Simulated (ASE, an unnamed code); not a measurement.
# h-BN/1T-TaS2 heterobilayer (59 atoms): cheaper and dearer calculations compared, part 2 of 2

One fixed geometry of h-BN/1T-TaS2 heterobilayer (59 atoms) is solved on a ladder of settings. A setting counts as converged where the r.m.s. difference of forces stays under 1 % of the r.m.s. force.

unnamed code; Kohn-Sham DFT, PBE+D4, PAW (set soft_2), plane waves.

The cell: 16 B, 16 N, 9 Ta and 18 S. Beside vacuum, support functions can miss their usual error bounds without a warning. No spin–orbit coupling is included.

So far. Step 7 (Support functions medium): Forces differ from the reference by 0.54 meV/Å r.m.s., 0.17 % of their size, well within a tolerance of 1 %; the energy by -2.2 meV/atom. Step 8 (Dispersion D3(BJ)+ATM): Forces differ from the reference by 4.9 meV/Å r.m.s., 1.5 % of their size.

## 10. The reference in detail (continued)

Valence density in the ca plane at fractional y = 0.075, with atoms of N and S within 0.2 Å of it. It is the smooth field of the valence electrons, not physical close to the nuclei.

Ten steps, logarithmic in the rise over the least value, from '0' (0.0 e/Å³) to '9' (3.5 e/Å³), each cell a mean:
```
00000000000247875211123445556664210000000000
00000000000258996311234445556654210000000000
00000000000258996312356654444543100000000000
00000000000246875213577765333322100000000000
00000000000135653224675765332211000000000000
00000000000135654223676765333221000000000000
00000000000247875312567764444432100000000000
00000000000258996311345555555553200000000000
00000000000258996311123445656654210000000000
00000000000246875211234445555654210000000000
00000000000135653212356654444443100000000000
00000000000135654213577765433322100000000000
00000000000247885324675765332211000000000000
00000000000258996323676765332221000000000000
00000000000258996312567764434332100000000000
00000000000246775211345555555553200000000000
00000000000135553201123445656654210000000000
00000000000135654211234445555654210000000000
00000000000247885312456654444543200000000000
00000000000258996323577764333322100000000000
00000000000258996324675765332211000000000000
00000000000246875223676765332221000000000000
00000000000135653212567764444432100000000000
00000000000135654211345555555553200000000000
```
Columns run along c (18.4 Å), rows up along a (10.0 Å). Atoms in or near the plane, at fractional coordinates: N at (0.33, 0.17), N at (0.33, 0.42), N at (0.33, 0.67), N at (0.33, 0.92), S at (0.51, 0.79), S at (0.51, 0.13), S at (0.51, 0.46).

Mean Löwdin charges: B +0.41, N -0.35, S -0.19, Ta +0.59 e (they miss 0.81 % of the electrons, so they add up to more than the cell's charge). Mean Bader charges: B +2.22, N -2.21, S -0.92, Ta +1.84 e. Within 0.4 eV of the Fermi level the largest share is Ta d (71 % of the projected weight). The potential slopes across the vacuum by 0.024 eV/Å: the slab bears a dipole, and with periodic images along the normal there is no flat vacuum level to read.

## 11. Structure statistics

These statistics describe the geometry on which the runs were made.

Normalised to the volume that the atoms fill. Pair distribution functions g(r), in bins of 0.2 Å:

```csv
r (Å),total,S-S,S-B,S-N,S-Ta,B-B,B-N
1.40,3.85,0.00,0.00,0.00,0.00,0.00,26.20
1.60,0.00,0.00,0.00,0.00,0.00,0.00,0.00
1.80,0.00,0.00,0.00,0.00,0.00,0.00,0.00
2.00,0.00,0.00,0.00,0.00,0.00,0.00,0.00
2.20,0.00,0.00,0.00,0.00,0.00,0.00,0.00
2.40,1.82,0.00,0.00,0.00,16.00,2.61,0.00
2.60,2.21,0.00,0.00,0.00,0.00,14.70,0.00
2.80,0.49,0.00,0.00,0.00,0.00,0.00,3.31
3.00,0.47,0.00,0.00,0.00,0.00,0.00,3.21
3.20,0.00,0.00,0.00,0.00,0.00,0.00,0.00
3.40,1.40,8.70,0.61,0.53,0.00,0.00,0.00
3.60,0.54,3.72,0.55,0.63,0.00,0.00,0.00
3.80,1.29,0.00,0.56,0.63,0.00,0.00,7.45
4.00,0.16,0.00,0.51,0.44,0.00,0.00,0.00
4.20,0.71,0.00,0.57,0.57,5.65,0.00,0.00
4.40,0.99,0.00,0.42,0.42,0.00,5.80,0.00
4.60,0.17,0.00,0.52,0.52,0.00,0.00,0.00
4.80,0.19,0.00,0.40,0.44,0.00,0.00,0.00
5.00,1.07,2.00,0.33,0.29,0.00,4.34,0.00
5.20,0.89,0.00,0.53,0.56,0.00,0.00,4.02
5.40,0.86,0.00,0.31,0.31,6.85,0.00,0.00
5.60,0.25,0.00,0.36,0.33,0.00,0.00,0.00
5.80,0.91,2.90,0.51,0.48,0.00,0.00,1.63
6.00,0.47,2.74,0.25,0.31,0.00,0.00,0.00
6.20,0.24,0.00,0.27,0.26,0.00,0.00,0.23
6.40,0.66,0.00,0.59,0.59,0.00,0.00,2.51
6.60,1.23,1.18,0.68,0.63,0.00,4.96,0.00
6.80,0.41,1.00,0.55,0.55,0.00,0.00,0.00
```

Bonds by pair of elements; cutoffs follow the first minimum of g(r), held within bounds set by covalent radii, and pairs that aren't listed don't count as bonded:

```csv
pair A-B,cutoff (Å),bonds,mean length (Å),spread (Å),shortest (Å),B about A,A about B
S-Ta,3.22,54,2.46,0.013,2.43,3,6
B-N,1.88,48,1.45,0.012,1.43,3,3
```

How many atoms have how many bonded neighbours:

```csv
element,mean,3,6
B,3,16,0
N,3,16,0
S,3,18,0
Ta,6,0,9
```

Counting bonds as in the table, all B atoms have 3, all N atoms have 3, all S atoms have 3 and all Ta atoms have 6 bonded neighbours.

A closer look about B27, which bears the longest force: 10 atoms, nearest first, numbered in the order of the input, with positions taken from that point.

```csv
atom,x,y,z,distance (Å),bonds,Löwdin charge (e),Fx,Fy,Fz (eV/Å)
B27,0.00,0.00,0.00,0.00,3,0.41,-0.35,1.38,0.13
N28,1.24,-0.70,0.01,1.43,3,-0.35,0.20,-0.32,-0.08
N20,-1.26,-0.69,0.00,1.44,3,-0.35,-0.14,-0.76,-0.19
N30,0.01,1.48,0.00,1.48,3,-0.35,-0.74,-0.87,-0.07
B25,1.24,-2.15,0.01,2.48,3,0.41,0.31,-0.36,-0.02
B3,2.49,0.02,-0.01,2.49,3,0.41,0.91,0.14,0.16
B17,-1.27,-2.15,0.00,2.50,3,0.41,0.49,0.36,0.02
B19,-2.52,0.02,-0.02,2.52,3,0.41,0.23,0.42,0.44
B29,-1.27,2.18,-0.01,2.52,3,0.41,0.50,0.61,0.15
B5,1.25,2.20,0.00,2.53,3,0.40,0.29,-0.22,-0.09
```

The column of bonds counts only the pairs S-Ta within 3.22 Å, B-N within 1.88 Å; other neighbours, such as metal atoms beside each other in a compound, aren't counted, and periodic images can show an atom twice.

## 12. Summary of results

| Item | Value |
| --- | --- |
| free energy per atom | -1938.0446 eV/atom |
| r.m.s. force component | 0.3149 eV/Å |
| wall time of the 7 DFT runs | 10 min |

**Reading.** Tightening the reference moves its forces by 0.051 % with a cutoff of 600 eV, within the tolerance. No finished run tests a denser k-mesh on its own, so convergence there is open, and in a cell without a clear gap sampling can be the largest error. Of the other numerical variants, support functions medium (0.17 %) and cutoff 350 eV (0.98 %) stay within 1 % of the reference; Γ point alone (46 %) lies over 1 %. Among the changes of functional, dispersion, potentials or spin set against this reference, functional revPBE+D4 moves the forces most, by 20 meV/Å r.m.s. (6.5 %). Differences between support functions and plane waves include what basis error the plane-wave run still has.

14 levels are partly filled, by over 2 % (on the run's k-points): no clear gap opens at this level. Levels of broken or missing bonds inside a gap of the host would look the same. Counting bonds as in the table, all B atoms have 3, all N atoms have 3, all S atoms have 3 and all Ta atoms have 6 bonded neighbours.

**Limits.** The geometry was built by rule, was displaced at random and isn't relaxed at this level: its force components are 0.31 eV/Å r.m.s. The slab bears a dipole and has periodic images along its normal, so a spurious field crosses the vacuum.

Wall times in the study that this comes from, which may hold more runs than are used here (Ta9B16S18N16, 59 atoms), on shared hosts:

| program | run | level | k-mesh | cutoff | hardware | wall time |
| --- | --- | --- | --- | --- | --- | --- |
| ASE | building the cell | – | – | – | 1 thread of Intel Xeon at 2.80GHz (Skylake/Cascade Lake) | 3.6 s |
| unnamed code | SCF and DOS | PBE+D4 | 2×2×1 | 420 eV | 4 threads of Arm Neoverse V2 | 3.7 min |
| unnamed code | SCF and DOS (altered settings) | PBE+D4 | 1×1×1 | 420 eV | 4 threads of Arm Neoverse V2 | 15 s |
| unnamed code | SCF and DOS | PBE+D4 | 2×2×1 | 600 eV | 4 threads of Arm Neoverse V2 | 1.9 min |
| unnamed code | SCF and DOS | PBE+D4 | 2×2×1 | 350 eV | 4 threads of Arm Neoverse V2 | 50 s |
| unnamed code | SCF and DOS | revPBE+D4 | 2×2×1 | 420 eV | 4 threads of Arm Neoverse V2 | 64 s |
| unnamed code | SCF | PBE+D4, medium-accuracy support functions | 2×2×1 | 420 eV | 4 threads of Arm Neoverse V2 | 92 s |
| unnamed code | SCF and DOS | PBE+D3(BJ) | 2×2×1 | 420 eV | 4 threads of Arm Neoverse V2 | 62 s |

[Logs are printed without paths, hosts, clocks, repeated set-up lines and the standing remarks that a program may print on its own settings, such as how far it seeks lower states.]

[Hosts, paths, dates, database ids (printed as entryN), source tags and the programs' standing remarks are cut or masked in the printed files.]
